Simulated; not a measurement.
# Metal on semiconductor: SiC/MoS2/MgB2, part 5 of 5

Aim: where the metal's Fermi level sits in the semiconductor's gap in SiC/MoS2/MgB2, and what the stack passes. The semiconductor is SiC zinc blende(111), undoped, with its far face capped by hydrogen, and the metal is MgB2 AlB2(0001), with MoS2 3R layers between them (two layers in the relaxed core). After relaxation the nearest pair at the metal is Mg–S at 2.47 Å, along the normal. The common net has a side of 3.097 Å, which strains the semiconductor by +0.0 %, the layer between by -2.3 % and the metal by +0.9 %, against typed lattice constants near PBE's. The first steps treat the bulk crystals alone.

PBE+D3(BJ) DFT, plane waves, PAW files (the session's first sound run).

So far, transmission at the Fermi level (a spin, zone mean): step 5 (T(E) from the semiconductor into the metal, atomic planes …) 4.2e-4; step 6 (39 atoms, atomic planes in the barrier 6, gap between the …) 2.2e-6. Also channels of the lower lead: step 5 0.0278.

## 9. The first cell with another functional, cutoff 500 eV

This step: r2SCAN DFT, plane waves, PAW files; ballistic transmission by layer matching between semi-infinite leads.

System of this step: SiC/MoS2/MgB2. The cell holds 36 atoms: 7 C, 7 Si, 2 S, 1 Mo, 6 Mg, 12 B and 1 H. Its edges and angles: a = 3.097 Å, b = 3.097 Å, c = 57.500 Å, α = 90.0°, β = 90.0°, γ = 120.0°. Regions: left electrode, 14 atoms (7 C and 7 Si); barrier, 3 atoms (2 S and 1 Mo); right electrode, 18 atoms (6 Mg and 12 B). Vacuum lies along c.

r2SCAN opens the gap somewhat, so the first cell is run again with it to see how the barriers share the change.

The input, input.yaml:

```yaml
crystal:
  lattice:
    - [3.097, 0.0, 0.0]
    - [-1.5485, 2.6820806755, 0.0]
    - [0.0, 0.0, 57.5001588826]
  atoms:
    - { symbol: C, position: [0.66666667, 0.33333333, 0.140869176] }
    - { symbol: Si, position: [0.0, 0.0, 0.1516974666] }
    - { symbol: C, position: [0.0, 0.0, 0.1844752514] }
    - { symbol: Si, position: [0.33333333, 0.66666667, 0.195303542] }
    - { symbol: C, position: [0.33333333, 0.66666667, 0.2280813269] }
    - { symbol: Si, position: [0.66666667, 0.33333333, 0.2389096175] }
    - { symbol: C, position: [0.66666667, 0.33333333, 0.2716874023] }
    - { symbol: Si, position: [0.0, 0.0, 0.2825156929] }
    - { symbol: C, position: [0.0, 0.0, 0.3152934778] }
    - { symbol: Si, position: [0.33333333, 0.66666667, 0.3261217684] }
    - { symbol: C, position: [0.33333333, 0.66666667, 0.3588995533] }
    - { symbol: Si, position: [0.66666667, 0.33333333, 0.3697278439] }
    - { symbol: C, position: [0.66666667, 0.33333333, 0.4029331481] }
    - { symbol: Si, position: [0.0, 0.0, 0.4129053926] }
    - { symbol: S, position: [0.0, 0.0, 0.4515819524] }
    - { symbol: Mo, position: [0.66666667, 0.33333333, 0.4803683532] }
    - { symbol: S, position: [0.0, 0.0, 0.5085033962] }
    - { symbol: Mg, position: [0.0, 0.0, 0.5515178787] }
    - { symbol: B, position: [0.33333333, 0.66666667, 0.5783343647] }
    - { symbol: B, position: [0.66666667, 0.33333333, 0.5783060185] }
    - { symbol: Mg, position: [0.0, 0.0, 0.608167324] }
    - { symbol: B, position: [0.33333333, 0.66666667, 0.6381777553] }
    - { symbol: B, position: [0.66666667, 0.33333333, 0.6381777553] }
    - { symbol: Mg, position: [0.0, 0.0, 0.6681881866] }
    - { symbol: B, position: [0.33333333, 0.66666667, 0.698198618] }
    - { symbol: B, position: [0.66666667, 0.33333333, 0.698198618] }
    - { symbol: Mg, position: [0.0, 0.0, 0.7282090493] }
    - { symbol: B, position: [0.33333333, 0.66666667, 0.7582194806] }
    - { symbol: B, position: [0.66666667, 0.33333333, 0.7582194806] }
    - { symbol: Mg, position: [0.0, 0.0, 0.788229912] }
    - { symbol: B, position: [0.33333333, 0.66666667, 0.8182403433] }
    - { symbol: B, position: [0.66666667, 0.33333333, 0.8182403433] }
    - { symbol: Mg, position: [0.0, 0.0, 0.8482507746] }
    - { symbol: B, position: [0.33333333, 0.66666667, 0.878261206] }
    - { symbol: B, position: [0.66666667, 0.33333333, 0.878261206] }
    - { symbol: H, position: [0.66666667, 0.33333333, 0.121738794] }
kpoints:
  mp_grid: { grid: [12, 12, 1] }
scf:
  occupations: { method: fermi_dirac, width: 0.1 }
  max_iter: 150
hamiltonian:
  xc: r2scan
efield:
  axis: 3
  dipole_correction: true
output:
  transmission:
    kmesh: [18, 18]
    e_range: [-2.5, 2.5]
    de: 0.05
    leads: [[5, 7], [26, 29]]
  dos: { projected: true, e_range: [-6, 5], de: 0.05 }
  write_potential: true
  write_density: true
  volumetric_format: npy
```

On the command line:

```sh
$ dft run input.yaml --threads 4 --pin off --max-ram 16384MiB --backend cpu --events-out ev --progress --plain --runs-dir out
```

Numbers of over 12 decimals in the logs are rounded to 6 here.

Log:

```text
[...]
Crystal: 36 atoms, lattice volume = 477.620 Å³
Basis set: ecut = 500 eV, 12197 PW (Γ), exchange–correlation on 96×96×1728 points (64 copies of the dense FFT grid, shifted against one another)
Bands: 126, of which v1, the nominal top of the filled ones, is band 90 counted from 1 (89 counted from 0)
Symmetry: 6 space group operations
[...]
k-points: 19 of 144 (time reversal used)
[...]
SCF iter   1: F=—  HF=-26474.091155 eV  |F-HF|=—  |Δ(HF+E_count)|=         —  Δρ=7.47e-3  dr2=5.97e0  dr2_τ=2.64e0  ethr=1.77e-3  p=-0.200 e·Å  D=-7.56e-2 V/Å  ΔV_dip=4.35 eV  dr2_dipole=5.30e0  V_vac-E_F(+/−)=6.18/1.83 eV  ⟨swp⟩=8.0  Hψ=12196  notcnv=0  defer=256
[...]
SCF iter  11: F=-26474.732433 eV  HF=-26474.732433 eV  |F-HF|=3.64e-8  |Δ(HF+E_count)|=   4.66e-8  Δρ=2.17e-6  dr2=5.86e-8  dr2_τ=1.14e-9  ethr=5.59e-11  p=-0.155 e·Å  D=-5.87e-2 V/Å  ΔV_dip=3.37 eV  dr2_dipole=5.15e-10  V_vac-E_F(+/−)=6.00/2.63 eV  ⟨swp⟩=18.7  Hψ=12329  notcnv=0
[...]
SCF 1 converged in 11 iterations: F = -26474.732433 eV  dr2 = 5.86e-8
[...]
transmission: 149 of 1480 steps passed
transmission: 297 of 1480 steps passed
[...]
transmission: 1480 of 1480 steps passed
[...]
SCF converged after 11 iterations
Free energy (F): -26474.732433 eV
[...]
Internal energy: -26474.543910 eV  (E = F + TS)
E sigma→0 (E₀):  -26474.638172 eV
Entropy (-TS):   -0.188523 eV (-5.237 meV/atom)
Fermi energy:    7.321963 eV
Dipole field:    D = -0.058636 V/Å  (p = -0.154769 e·Å, saw-weighted, corrected)
Work function:   Φ+ = 5.9989 eV (in doubt: plateau slope 1.6e-2 eV/Å)   Φ− = 2.6289 eV
[...]
--- Band table (eV; the first three rows and the last of 19) ---
  k-point 0: bands = [... 86 lower, 8.0016, 8.0032, 8.0032, 8.5515, 8.5586, 8.5586, 8.6242, 8.6242, ... 32 higher]
  k-point 1: bands = [... 86 lower, 7.6823, 7.7089, 7.9893, 8.0443, 8.1170, 8.3454, 8.6507, 8.9553, ... 32 higher]
  k-point 2: bands = [... 86 lower, 6.8746, 6.9892, 7.0855, 7.7205, 7.8704, 7.9255, 8.9400, 9.3721, ... 32 higher]
  k-point 18: bands = [... 86 lower, 5.7145, 6.4918, 6.5179, 7.3180, 7.4872, 7.5425, 7.6816, 7.7989, ... 32 higher]
--- Transmission ---
  basis      : 85 plane waves across, 40 finite elements along
  points     : 37, standing for a mesh of 18 x 18
[...]
channels       : 9.259259e-3 a spin
[...]
slowest decay  : 0.0308 /Å at (0.4444, 0.0000)
[...]
channels       : 7.901235e-1 a spin
[...]
slowest decay  : 0.1017 /Å at (0.3333, 0.1111)
  junction   : crystal 0 to crystal 1, 16.88 to 38.71 Å
    transmission   : 2.714704e-4 a spin
[...]
```

The job ended after 2.2 min (4 threads of Intel Xeon Platinum 8488C (Sapphire Rapids), shared host; peak memory 3.7 GiB).

This step gave:

```yaml
free_energy: -26474.7324 eV
fermi_energy: 7.322 eV
transmission_at_the_fermi_level_a_spin_zone_mean: 2.71e-4
channels_of_the_lower_lead: 0.009259
potential_step_in_the_lower_lead: 131.7 meV
potential_step_in_the_upper_lead: 44.9 meV
```

One spin. The transmission, zone mean by energy, zero at the Fermi level:

energy (eV), transmission, zone mean and a bar:
```
   -2.400      0.000 
   -2.200      0.000 
   -2.000      0.000 
   -1.800      0.000 
   -1.600      0.000 
   -1.400      0.000 
   -1.200      0.000 
   -1.000      0.000 
   -0.800      0.000 
   -0.600      0.000 
   -0.400      0.000 
   -0.200      0.000 
    0.000      0.000 
    0.200      0.001 
    0.400      0.001 
    0.600      0.003 
    0.800      0.004 #
    0.900      0.033 ####
    1.000      0.030 ####
    1.150      0.053 #######
    1.200      0.048 ######
    1.400      0.027 ####
    1.600      0.023 ###
    1.800      0.134 #################
    2.000      0.234 ##############################
    2.200      0.102 #############
    2.400      0.067 #########
```

One spin. Open channels, zone mean against energy, zero at the Fermi level:

```csv
energy (eV),lower lead,upper lead
-2.400,0.472,0.963
-2.200,0.306,1.07
-2.000,0.157,0.929
-1.800,0.00309,0.910
-1.600,0,0.873
-1.400,0,0.873
-1.200,0,0.772
-1.000,0,0.901
-0.800,0,0.883
-0.600,0,0.846
-0.400,0,0.883
-0.200,0,0.772
0.000,0.00926,0.790
0.200,0.0648,0.827
0.400,0.120,0.657
0.600,0.139,0.639
0.800,0.176,0.651
1.000,0.231,0.596
1.200,0.306,0.577
1.400,0.343,0.633
1.600,0.398,0.596
1.800,0.528,0.633
2.000,0.565,0.670
2.200,0.602,0.657
2.400,0.713,0.657
```

Transmission over k1 and k2. At 0.0000 eV from the Fermi level.

Ten even steps from '_' (0.00 × 1e-2) to '@' (2.93 × 1e-2):
```
____________________________________
____________________________________
____________________________________
____________________________________
____________________________________
____________________________________
____________________________________
____________________________________
@@__________________________________
____________________________________
____________________________________
____________________________________
____________________________________
____________________________________
____________________________________
____________________________________
____________________________________
@@________________@@________________
```
Columns: k1 (b1) from -0.5 to 0.444; rows upwards: k2 (b2) from -0.5 to 0.444.

Projected DOS an atom over height of the atomic layer and energy from the Fermi level. Layers: H C Si C Si C Si C Si C Si C Si C Si S Mo S Mg B2 Mg B2 Mg B2 Mg B2 Mg B2 Mg B2; projections on atoms miss part of the total, and the computed bands can run out at the top of the range; a column is the mean of 2 neighbouring layers, the last of those left over.

Values in states/eV, 22 rows by 15 columns, each cell a mean:
```
0.16 0.28 0.23 0.24 0.28 0.30 0.28 0.23 0.11 0.16 0.13 0.15 0.13 0.14 0.11
0.19 0.33 0.28 0.29 0.26 0.27 0.30 0.25 0.13 0.11 0.09 0.10 0.12 0.11 0.11
0.19 0.29 0.32 0.31 0.28 0.25 0.39 0.50 0.25 0.11 0.06 0.08 0.09 0.10 0.10
0.12 0.19 0.21 0.25 0.26 0.24 0.27 0.33 0.31 0.17 0.10 0.09 0.11 0.10 0.12
0.16 0.16 0.17 0.15 0.17 0.20 0.23 0.32 0.27 0.15 0.09 0.07 0.06 0.05 0.04
0.04 0.10 0.13 0.12 0.13 0.13 0.15 0.26 0.62 0.18 0.11 0.10 0.08 0.06 0.06
0.02 0.06 0.10 0.09 0.11 0.13 0.15 0.30 0.98 0.13 0.06 0.05 0.06 0.05 0.04
0.01 0.04 0.06 0.06 0.06 0.08 0.09 0.24 0.91 0.10 0.08 0.06 0.10 0.09 0.14
0.01 0.02 0.05 0.06 0.05 0.08 0.13 0.46 1.66 0.16 0.06 0.07 0.06 0.10 0.22
0.00 0.00 0.01 0.01 0.02 0.04 0.06 0.23 0.52 0.11 0.12 0.16 0.13 0.15 0.17
0.00 0.00 0.00 0.00 0.01 0.03 0.08 0.22 0.62 0.15 0.17 0.17 0.16 0.16 0.27
0.00 0.00 0.00 0.00 0.00 0.00 0.02 0.08 0.29 0.19 0.22 0.20 0.23 0.19 0.25
0.00 0.00 0.00 0.00 0.00 0.00 0.00 0.00 0.02 0.15 0.24 0.21 0.22 0.17 0.31
0.07 0.05 0.03 0.02 0.01 0.00 0.00 0.01 0.09 0.16 0.21 0.20 0.21 0.20 0.27
0.20 0.18 0.21 0.20 0.15 0.07 0.02 0.07 0.44 0.21 0.31 0.31 0.30 0.30 0.24
0.25 0.33 0.37 0.36 0.30 0.20 0.07 0.13 0.66 0.28 0.24 0.26 0.25 0.30 0.21
0.34 0.52 0.52 0.49 0.48 0.39 0.17 0.24 0.83 0.35 0.23 0.23 0.24 0.23 0.16
0.32 0.57 0.50 0.47 0.55 0.51 0.31 0.36 0.87 0.25 0.24 0.24 0.23 0.23 0.19
0.32 0.63 0.49 0.56 0.51 0.61 0.49 0.42 0.71 0.26 0.19 0.18 0.19 0.20 0.11
0.30 0.54 0.48 0.51 0.49 0.51 0.52 0.55 0.80 0.21 0.21 0.20 0.20 0.19 0.13
0.33 0.47 0.53 0.50 0.52 0.52 0.60 0.47 0.60 0.17 0.15 0.17 0.17 0.19 0.12
0.32 0.34 0.38 0.34 0.37 0.41 0.56 0.48 0.80 0.24 0.16 0.16 0.15 0.16 0.15
```
Columns: height of the atomic layer (Å) from 7.55 to 49.6 (not evenly spaced); rows upwards: energy from the Fermi level (eV) from -6 to 5.

The semiconductor's channels close between -1.80 and -0.10 eV. In the worse lead the potential repeats within 132 meV, which the program flags as too much for a lead, so a field runs through the lead, as a polar stacking gives, or the lead is short. At one or more of this run's solves the program warned of density in the dipole ramp over its bound, where dipole, forces and levels can be off.

## 10. A repeat with changed settings

In this try the input is made faulty on purpose, to show what that does.

This step: PBE DFT, plane waves, PAW files; ballistic transmission by layer matching between semi-infinite leads; changed: scf.max_iter = 2.

Edit input.yaml of step 9 so:

```diff
@@ -46,5 +46,5 @@
   occupations: { method: fermi_dirac, width: 0.1 }
-  max_iter: 150
+  max_iter: 2
 hamiltonian:
-  xc: r2scan
+  xc: pbe
 efield:
```

Log:

```text
Engine: dft, x86_64-unknown-linux-gnu
Pseudopotentials: kind: paw
Pseudopotential: C, paw, valence charge 4, recommended cutoff 420 eV (normal), C.paw
Pseudopotential: Si, paw, valence charge 4, recommended cutoff 420 eV (normal), Si.paw
Pseudopotential: S, paw, valence charge 6, recommended cutoff 420 eV (normal), S.paw
Pseudopotential: Mo, paw, valence charge 14, recommended cutoff 420 eV (normal), Mo.paw
Pseudopotential: Mg, paw, valence charge 10, recommended cutoff 420 eV (normal), Mg.paw
Pseudopotential: B, paw, valence charge 3, recommended cutoff 420 eV (normal), B.paw
Pseudopotential: H, paw, valence charge 1, recommended cutoff 420 eV (normal), H.paw
Functional definition: PBE
  parameter kappa = 0.804
  parameter beta = 0.066725
  exchange = pbe_x(kappa = kappa, mu = beta*pi^2/3)
  correlation = pbe_c(beta = beta)
Crystal: 36 atoms, lattice volume = 477.620 Å³
Basis set: ecut = 420 eV, 9289 PW (Γ)
Bands: 126, of which v1, the nominal top of the filled ones, is band 90 counted from 1 (89 counted from 0)
Symmetry: 6 space group operations
Space group: P3m1 (ITA 156), of the structure as read, at distance tolerance 7.8e-5 Å
k-points: 19 of 144 (time reversal used)
Non-local potential: C, projectors of the file, l = 0: 2, l = 1: 2, l = 2: 1
Non-local potential: Si, projectors of the file, l = 0: 2, l = 1: 2, l = 2: 2
Non-local potential: S, projectors of the file, l = 0: 2, l = 1: 2, l = 2: 2
Non-local potential: Mo, projectors of the file, l = 0: 3, l = 1: 2, l = 2: 2, l = 3: 1
Non-local potential: Mg, projectors of the file, l = 0: 3, l = 1: 2, l = 2: 1
Non-local potential: B, projectors of the file, l = 0: 2, l = 1: 2, l = 2: 1
Non-local potential: H, projectors of the file, l = 0: 2, l = 1: 1
PAW form: soft (Blöchl's): semilocal exchange-correlation on the pseudo side does not see the compensation charge
PAW one-centre angular grid: C, 110 points (default); XC on 64 Gauss nodes
PAW one-centre angular grid: Si, 110 points (default); XC on 64 Gauss nodes
PAW one-centre angular grid: S, 110 points (default); XC on 64 Gauss nodes
PAW one-centre angular grid: Mo, 590 points (default); XC on 64 Gauss nodes
PAW one-centre angular grid: Mg, 110 points (default); XC on 64 Gauss nodes
PAW one-centre angular grid: B, 110 points (default); XC on 64 Gauss nodes
PAW one-centre angular grid: H, 110 points (default); XC on 64 Gauss nodes
Initial density: superposition of atomic densities (neutral atoms: chi_scale 0, normalization atom), corrected by the library's trained network
Initial wavefunctions: pseudopotential atomic-orbital guess
Functional: x = pbe(κ = 0.804, μ = 0.219515), c = pbe(β = 0.066725)
SCF iter   1: F=—  HF=-26402.235103 eV  |F-HF|=—  |Δ(HF+E_count)|=         —  Δρ=6.40e-3  dr2=1.84e1  ethr=1.77e-3  p=-0.200 e·Å  D=-7.56e-2 V/Å  ΔV_dip=4.35 eV  dr2_dipole=1.85e1  V_vac-E_F(+/−)=6.22/1.87 eV  ⟨swp⟩=16.6  Hψ=32355  notcnv=0
efield: sawtooth ramp at fractional position 0.9500 (placed from the atoms, in the widest stretch of the axis that holds none; the zero of the levels goes with the place), width 0.1000; the density the first Hamiltonian is built on has a dipole p = -0.200 e·Å; the dipole correction subtracts the counter field D = -7.56e-2 V/Å, which shifts the + side's vacuum level by +4.35 eV against the − side's; the planar-averaged density in the ramp window peaks in size at 1.2e-4 e/Å³
preconditioner: auto → LDOS  [metal: Δε(μ)=0.017 eV  Ē_g=10.531 eV  σ=0.100 eV  W_gap=0.04  n_scr=42 (ndim 8)  ℏωp=18.8 eV  f_vac=0.207  D(μ)=6.56/eV (n_scr^D=28)  β→1.0]
SCF iter   2: F=—  HF=-26402.216209 eV  |F-HF|=—  |Δ(HF+E_count)|=   1.89e-2  Δρ=4.48e-3  dr2=7.37e-1  ethr=1.77e-3  p=-0.100 e·Å  D=-3.80e-2 V/Å  ΔV_dip=2.18 eV  dr2_dipole=1.33e-1  V_vac-E_F(+/−)=5.98/3.80 eV  ⟨swp⟩=15.4  Hψ=23840  notcnv=0
WARN: efield: at this solve's end the planar-averaged density reaches 1.30e-4 e/Å³ inside the ramp window [0.9326, 0.0674] (bound 1e-5 e/Å³); the window's nearer edge stands 3.12 Å from this solve's nearest atom along the axis. Its work functions, free energy, forces, stress, dipole, levels and responses can be off, and this figure does not tell by how much. The cell may have no vacuum along `efield.axis`. A short vacuum, a low `basis.ecutwfc` or `basis.ecutrho_ratio` and negative occupations (`scf.occupations.method`) can put density there. See the manual's quickstart, § The vacuum guard
Error: did not converge after 2 iterations: dr2 = 7.37e-1 (threshold 1.00e-7), under the density mixer `msr1`, which `scf.mixing.algorithm: auto` chose by the deck's other keys (type `scf.mixing.algorithm: msr1` to keep it); raise `scf.max_iter`, which need not help a stalled SCF, or adjust the mixing (`scf.mixing`) or, under a smearing, its width (`scf.occupations.width`, in either direction: another width is another result); this SCF holds its density and magnetisation to the symmetry operations that it keeps, and cannot end on a state that breaks one of them: if the state sought breaks one, re-run with `crystal.symmetry.detect: [rest of the remark cut]
```

Elapsed: 27 s, on 4 threads; peak memory 2 GiB.

The run stopped without converging, so none of its numbers is a property of the system.

The program's message: “Error: did not converge after 2 iterations: dr2 = 7.37e-1 (threshold 1.00e-7), under the density mixer `msr1`, which `scf.mixing.algorithm: auto` chose by the deck's other keys (type `scf.mixing.algor …”

The fault put into the input: too few SCF iterations (scf.max_iter = 2).

## 11. Outcome

- valence edge of the semiconductor lead against the Fermi level, 3 planes: -1.45 eV
- conduction edge of the semiconductor lead against the Fermi level, 3 planes: -0.10 eV
- valence edge of the semiconductor lead against the Fermi level, 6 planes: -1.45 eV
- conduction edge of the semiconductor lead against the Fermi level, 6 planes: -0.10 eV
- valence edge of the semiconductor lead against the Fermi level, 9 planes: -1.45 eV
- conduction edge of the semiconductor lead against the Fermi level, 9 planes: -0.10 eV
- valence edge of the semiconductor lead against the Fermi level, r2SCAN: -1.80 eV
- conduction edge of the semiconductor lead against the Fermi level, r2SCAN: -0.10 eV

The metal's Fermi level lies at the conduction edge of the semiconductor (edges at -1.45 and -0.10 eV), so no Schottky barrier is left for electrons in the semiconductor, and the layer between limits the current. The edges are read from the typed mesh and energy grid, to 0.05 eV at best; the semiconductor's potential still steps by 131 meV a period, so they depend on where the lead is cut. Adding 6 atomic planes to the layer under the metal moves the conduction edge by +0.00 eV, about one grid step or less. r2SCAN moves the edges to -1.80 and -0.10 eV, 1.70 eV apart on the grid against 1.35 eV. The semiconductor is undoped and only a few nanometres thick, with its far face capped by hydrogen. A semilocal functional narrows gaps, and the two barriers add up to the gap, so their sum is too small. No spin-orbit coupling, phonons, disorder or image charges enter; the interfaces are ordered, one cell wide and lattice-matched by strain. Semilocal gaps are too small, which can bring a band edge of the barrier nearer to the Fermi level than it is.

[Logs are printed without paths, hosts, clocks, repeated set-up lines and the standing remarks that a program may print on its own settings, such as how far it seeks lower states.]

[Hosts, paths, dates, database ids (printed as entryN), source tags and the programs' standing remarks are cut or masked in the printed files.]
